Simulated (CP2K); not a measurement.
# Core excitations of cyclohexane, part 2 of 2

Aim: the absorption lines of gas-phase cyclohexane (C K edge), atom by atom, and how they depend on functional, basis and the core-level correction.

CP2K 2026.2; core excitations of cyclohexane by linear-response TDDFT with core-valence separation.

So far. Step 4 (GW2X correction, C K edge): Against PBEh(45%) in aug-cc-pVDZ, the leading line moves by +5.93 eV, to 289.56 eV. Step 5 (Another functional, C K edge): Against PBEh(45%) in aug-cc-pVDZ, the leading line moves by -6.58 eV, to 277.05 eV; the strength of C1's goes from 0.0095 to 0.0039. The next line of C1 over the strength cut lies 0.41 eV higher, against 0.47.

### Step 6. Another basis, C K edge

Level of this step: core excitations by linear-response TDDFT with core-valence separation, all-electron GAPW, PBEh(45%) (CP2K).

Changed: basis from aug-cc-pVDZ to pc-1.

The input, run.inp:

```
&GLOBAL
  PROJECT mol
  RUN_TYPE ENERGY
  PRINT_LEVEL LOW
  PREFERRED_DIAG_LIBRARY SCALAPACK
&END GLOBAL
&FORCE_EVAL
  &DFT
    BASIS_SET_FILE_NAME EMSL_BASIS_SETS
    POTENTIAL_FILE_NAME POTENTIAL
    AUTO_BASIS RI_XAS MEDIUM
    CHARGE 0
    &MGRID
      CUTOFF 300
      REL_CUTOFF 50
      NGRIDS 5
    &END MGRID
    &QS
      METHOD GAPW
    &END QS
    &POISSON
      PERIODIC NONE
      PSOLVER WAVELET
    &END POISSON
    &SCF
      SCF_GUESS ATOMIC
      EPS_SCF 1.0E-07
      MAX_SCF 60
    &END SCF
    &XC
      &XC_FUNCTIONAL
        &HYB_GGA_XC_PBEH
          _BETA 0.45
        &END HYB_GGA_XC_PBEH
      &END XC_FUNCTIONAL
      &HF
        FRACTION 0.45
        &MEMORY
          MAX_MEMORY 6000
        &END MEMORY
      &END HF
    &END XC
    &XAS_TDP
      &DONOR_STATES
        DEFINE_EXCITED BY_INDEX
        ATOM_LIST 1
        STATE_TYPES 1s
        N_SEARCH 6
        LOCALIZE
      &END DONOR_STATES
      TAMM_DANCOFF T
      N_EXCITED 30
      GRID C 150 200
      &KERNEL
        RI_REGION 3
        &XC_FUNCTIONAL
          &HYB_GGA_XC_PBEH
            _BETA 0.45
          &END HYB_GGA_XC_PBEH
        &END XC_FUNCTIONAL
        &EXACT_EXCHANGE
          FRACTION 0.45
        &END EXACT_EXCHANGE
      &END KERNEL
    &END XAS_TDP
    &LOCALIZE
    &END LOCALIZE
  &END DFT
  &SUBSYS
    &CELL
      ABC 13 13 13
      PERIODIC NONE
    &END CELL
    &TOPOLOGY
      &CENTER_COORDINATES
      &END CENTER_COORDINATES
    &END TOPOLOGY
    &COORD
      C    -0.681054    1.134388   -0.670765
      C     0.756158    1.268981   -0.149847
      C     1.476741   -0.085666   -0.118315
      C     0.681054   -1.134388    0.670765
      C    -0.756158   -1.268981    0.149847
      C    -1.476741    0.085666    0.118315
      H    -0.655070    0.843767   -1.735733
      H    -1.192283    2.108704   -0.628118
      H     1.318993    1.983355   -0.770513
      H     0.734504    1.692338    0.869632
      H     1.621929   -0.443659   -1.152702
      H     2.482968    0.030072    0.313571
      H     1.192283   -2.108704    0.628118
      H     0.655070   -0.843767    1.735733
      H    -1.318993   -1.983355    0.770513
      H    -0.734504   -1.692338   -0.869632
      H    -1.621929    0.443659    1.152702
      H    -2.482968   -0.030072   -0.313571
    &END COORD
    &KIND C
      BASIS_SET pc-1
      POTENTIAL ALL
    &END KIND
    &KIND H
      BASIS_SET pc-1
      POTENTIAL ALL
    &END KIND
  &END SUBSYS
&END FORCE_EVAL
```

Started as:

```
$ OMP_NUM_THREADS=2 cp2k.psmp -i run.inp -o run.out
```

Numbers of over 12 decimals in the logs are rounded to 6 here.

What it wrote:

```text
 [... SCF ...]
 Total energy:                                              -235.580965
 [...]
  # Start of calculations for donor state of type 1s for atom   1 of kind C
    The following localized MO(s) have been associated with the donor state(s)
    based on the overlap with the components of a minimal STO basis:
                                             Spin   MO index     overlap(sum)
                                                1          5          0.99811
    The next best overlap for spin 1 is 0.00000 for MO with index    1
    Mulliken population analysis retricted to the associated MO(s) yields:
                                                  Spin  MO index     charge
                                                     1         5      0.999
    Calculations done:
    First singlet XAS excitation energy (eV):                284.139990
  !===========================================================================!
  !     End of TDDFPT driven X-rays absorption spectroscopy calculations      !
  !===========================================================================!
 ENERGY| Total FORCE_EVAL ( QS ) energy [hartree]           -235.580965
```

Wall time 34 s (2 threads of Arm Neoverse V2, shared host); peak memory 1.4 GiB.

Against PBEh(45%) in aug-cc-pVDZ, the leading line moves by +0.51 eV, to 284.14 eV; the strength of C1's goes from 0.0095 to 0.0179. The next line of C1 over the strength cut lies 0.37 eV higher, against 0.47.

```csv
atom,energy (eV),states,"strength, one atom"
"C1 (bonded to 2 C and 2 H), 6 alike",284.14,1,0.0179
,284.51,1,0.0314
,285.90,1,0.0051
,285.92,1,0.0087
```

### Step 7. Scalar relativity, C K edge

Changed: relativity from none to ZORA.

The input, run.inp:

```
&GLOBAL
  PROJECT mol
  RUN_TYPE ENERGY
  PRINT_LEVEL LOW
  PREFERRED_DIAG_LIBRARY SCALAPACK
&END GLOBAL
&FORCE_EVAL
  &DFT
    BASIS_SET_FILE_NAME EMSL_BASIS_SETS
    POTENTIAL_FILE_NAME POTENTIAL
    AUTO_BASIS RI_XAS MEDIUM
    CHARGE 0
    &MGRID
      CUTOFF 300
      REL_CUTOFF 50
      NGRIDS 5
    &END MGRID
    &QS
      METHOD GAPW
    &END QS
    &POISSON
      PERIODIC NONE
      PSOLVER WAVELET
    &END POISSON
    &SCF
      SCF_GUESS ATOMIC
      EPS_SCF 1.0E-07
      MAX_SCF 60
    &END SCF
    &RELATIVISTIC
      METHOD ZORA
      ZORA_TYPE MP
      TRANSFORMATION ATOM
    &END RELATIVISTIC
    &XC
      &XC_FUNCTIONAL
        &HYB_GGA_XC_PBEH
          _BETA 0.45
        &END HYB_GGA_XC_PBEH
      &END XC_FUNCTIONAL
      &HF
        FRACTION 0.45
        &MEMORY
          MAX_MEMORY 6000
        &END MEMORY
      &END HF
    &END XC
    &XAS_TDP
      &DONOR_STATES
        DEFINE_EXCITED BY_INDEX
        ATOM_LIST 1
        STATE_TYPES 1s
        N_SEARCH 6
        LOCALIZE
      &END DONOR_STATES
      TAMM_DANCOFF T
      N_EXCITED 30
      GRID C 150 200
      &KERNEL
        RI_REGION 3
        &XC_FUNCTIONAL
          &HYB_GGA_XC_PBEH
            _BETA 0.45
          &END HYB_GGA_XC_PBEH
        &END XC_FUNCTIONAL
        &EXACT_EXCHANGE
          FRACTION 0.45
        &END EXACT_EXCHANGE
      &END KERNEL
    &END XAS_TDP
    &LOCALIZE
    &END LOCALIZE
  &END DFT
  &SUBSYS
    &CELL
      ABC 13 13 13
      PERIODIC NONE
    &END CELL
    &TOPOLOGY
      &CENTER_COORDINATES
      &END CENTER_COORDINATES
    &END TOPOLOGY
    &COORD
      C    -0.681054    1.134388   -0.670765
      C     0.756158    1.268981   -0.149847
      C     1.476741   -0.085666   -0.118315
      C     0.681054   -1.134388    0.670765
      C    -0.756158   -1.268981    0.149847
      C    -1.476741    0.085666    0.118315
      H    -0.655070    0.843767   -1.735733
      H    -1.192283    2.108704   -0.628118
      H     1.318993    1.983355   -0.770513
      H     0.734504    1.692338    0.869632
      H     1.621929   -0.443659   -1.152702
      H     2.482968    0.030072    0.313571
      H     1.192283   -2.108704    0.628118
      H     0.655070   -0.843767    1.735733
      H    -1.318993   -1.983355    0.770513
      H    -0.734504   -1.692338   -0.869632
      H    -1.621929    0.443659    1.152702
      H    -2.482968   -0.030072   -0.313571
    &END COORD
    &KIND C
      BASIS_SET aug-cc-pVDZ
      POTENTIAL ALL
    &END KIND
    &KIND H
      BASIS_SET aug-cc-pVDZ
      POTENTIAL ALL
    &END KIND
  &END SUBSYS
&END FORCE_EVAL
```

What it wrote:

```text
 [... SCF ...]
 Total energy:                                              -235.783572
 [...]
  # Start of calculations for donor state of type 1s for atom   1 of kind C
    The following localized MO(s) have been associated with the donor state(s)
    based on the overlap with the components of a minimal STO basis:
                                             Spin   MO index     overlap(sum)
                                                1          3          0.98401
    The next best overlap for spin 1 is 0.00000 for MO with index    1
    Mulliken population analysis retricted to the associated MO(s) yields:
                                                  Spin  MO index     charge
                                                     1         3      0.983
    Calculations done:
    First singlet XAS excitation energy (eV):                283.928487
  !===========================================================================!
  !     End of TDDFPT driven X-rays absorption spectroscopy calculations      !
  !===========================================================================!
 ENERGY| Total FORCE_EVAL ( QS ) energy [hartree]           -235.783572
```

Elapsed: 93 s, on 2 threads; peak memory 3.1 GiB; 2.9 min of CPU time.

Against PBEh(45%) in aug-cc-pVDZ, the leading line moves by +0.30 eV, to 283.93 eV.

### Step 8. A changed run, C K edge

In this try the input is made faulty on purpose, to show what that does.

The input, run.inp:

```
&GLOBAL
  PROJECT mol
  RUN_TYPE ENERGY
  PRINT_LEVEL LOW
  PREFERRED_DIAG_LIBRARY SCALAPACK
&END GLOBAL
&FORCE_EVAL
  &DFT
    BASIS_SET_FILE_NAME EMSL_BASIS_SETS
    POTENTIAL_FILE_NAME POTENTIAL
    AUTO_BASIS RI_XAS MEDIUM
    CHARGE 0
    &MGRID
      CUTOFF 300
      REL_CUTOFF 50
      NGRIDS 5
    &END MGRID
    &QS
      METHOD GAPW
    &END QS
    &POISSON
      PERIODIC NONE
      PSOLVER WAVELET
    &END POISSON
    &SCF
      SCF_GUESS RESTART
      EPS_SCF 1.0E-07
      MAX_SCF 60
    &END SCF
    &XC
      &XC_FUNCTIONAL
        &HYB_GGA_XC_PBEH
          _BETA 0.45
        &END HYB_GGA_XC_PBEH
      &END XC_FUNCTIONAL
      &HF
        FRACTION 0.45
        &MEMORY
          MAX_MEMORY 6000
        &END MEMORY
      &END HF
    &END XC
    &XAS_TDP
      &DONOR_STATES
        DEFINE_EXCITED BY_INDEX
        ATOM_LIST 1
        STATE_TYPES 1s
        N_SEARCH 6
        LOCALIZE
      &END DONOR_STATES
      TAMM_DANCOFF T
      N_EXCITED 30
      GRID C 10 15
      &KERNEL
        RI_REGION 3
        &XC_FUNCTIONAL
          &HYB_GGA_XC_PBEH
            _BETA 0.45
          &END HYB_GGA_XC_PBEH
        &END XC_FUNCTIONAL
        &EXACT_EXCHANGE
          FRACTION 0.45
        &END EXACT_EXCHANGE
      &END KERNEL
    &END XAS_TDP
    &LOCALIZE
    &END LOCALIZE
  &END DFT
  &SUBSYS
    &CELL
      ABC 13 13 13
      PERIODIC NONE
    &END CELL
    &TOPOLOGY
      &CENTER_COORDINATES
      &END CENTER_COORDINATES
    &END TOPOLOGY
    &COORD
      C    -0.681054    1.134388   -0.670765
      C     0.756158    1.268981   -0.149847
      C     1.476741   -0.085666   -0.118315
      C     0.681054   -1.134388    0.670765
      C    -0.756158   -1.268981    0.149847
      C    -1.476741    0.085666    0.118315
      H    -0.655070    0.843767   -1.735733
      H    -1.192283    2.108704   -0.628118
      H     1.318993    1.983355   -0.770513
      H     0.734504    1.692338    0.869632
      H     1.621929   -0.443659   -1.152702
      H     2.482968    0.030072    0.313571
      H     1.192283   -2.108704    0.628118
      H     0.655070   -0.843767    1.735733
      H    -1.318993   -1.983355    0.770513
      H    -0.734504   -1.692338   -0.869632
      H    -1.621929    0.443659    1.152702
      H    -2.482968   -0.030072   -0.313571
    &END COORD
    &KIND C
      BASIS_SET aug-cc-pVDZ
      POTENTIAL ALL
    &END KIND
    &KIND H
      BASIS_SET aug-cc-pVDZ
      POTENTIAL ALL
    &END KIND
  &END SUBSYS
&END FORCE_EVAL
```

What it wrote:

```text
 [... SCF ...]
 Total energy:                                              -235.657822
 [...]
  # Start of calculations for donor state of type 1s for atom   1 of kind C
    The following localized MO(s) have been associated with the donor state(s)
    based on the overlap with the components of a minimal STO basis:
                                             Spin   MO index     overlap(sum)
                                                1          3          0.98944
    The next best overlap for spin 1 is 0.00000 for MO with index    1
    Mulliken population analysis retricted to the associated MO(s) yields:
                                                  Spin  MO index     charge
                                                     1         3      0.989
    Calculations done:
    First singlet XAS excitation energy (eV):                283.634906
  !===========================================================================!
  !     End of TDDFPT driven X-rays absorption spectroscopy calculations      !
  !===========================================================================!
 ENERGY| Total FORCE_EVAL ( QS ) energy [hartree]           -235.657822
```

Elapsed: 32 s, on 2 threads; peak memory 2.9 GiB.

The input has a fault: the atomic grid of the kernel is far too coarse. Against PBEh(45%) in aug-cc-pVDZ, the leading lines stay where they were.

| atom | energy (eV) | states | strength, one atom |
| --- | --- | --- | --- |
| C1 (bonded to 2 C and 2 H), 6 alike | 283.63 | 1 | 0.0094 |
|  | 284.10 | 1 | 0.0148 |
|  | 284.69 | 1 | 0.0016 |
|  | 285.17 | 1 | 0.0070 |

### Step 9. The C K edge level by level

```csv
level,exact exchange (%),C1 (eV)
PBE0,25,277.05
PBEh(45%),45,283.63
PBEh(45%) + GW2X,45,289.56
```

Leading lines.

### Step 10. Summary of results

```yaml
c_1s_ionisation_energy_pbeh_45_gw2x: C1 291.44 eV
c_k_edge_leading_lines_pbeh_45_gw2x: C1 289.56 eV
```

In words: ZORA raises the C K line by 0.30 eV in this basis. At the C K edge the leading line of C1 moves from 277.1 eV (PBE0) to 283.6 eV (PBEh(45%)); with GW2X it lies at 289.6 eV (PBEh(45%)). Lines are vertical, at one geometry, with no vibrational structure. GW2X ionisation energies and lines can be off by 1 to 2 eV either way, and a good line position may hide errors that cancel. These values hold no scalar relativity, about 0.1 eV for C 1s. Rydberg lines, and the discretised continuum above threshold, depend on the basis and the box.

[Banner, clock and machine lines of the logs are left out without a mark of their own.]

[Logs are printed without paths, hosts, clocks, repeated set-up lines and the standing remarks that a program may print on its own settings, such as how far it seeks lower states.]

[Hosts, paths, dates, database ids (printed as entryN), source tags and the programs' standing remarks are cut or masked in the printed files.]
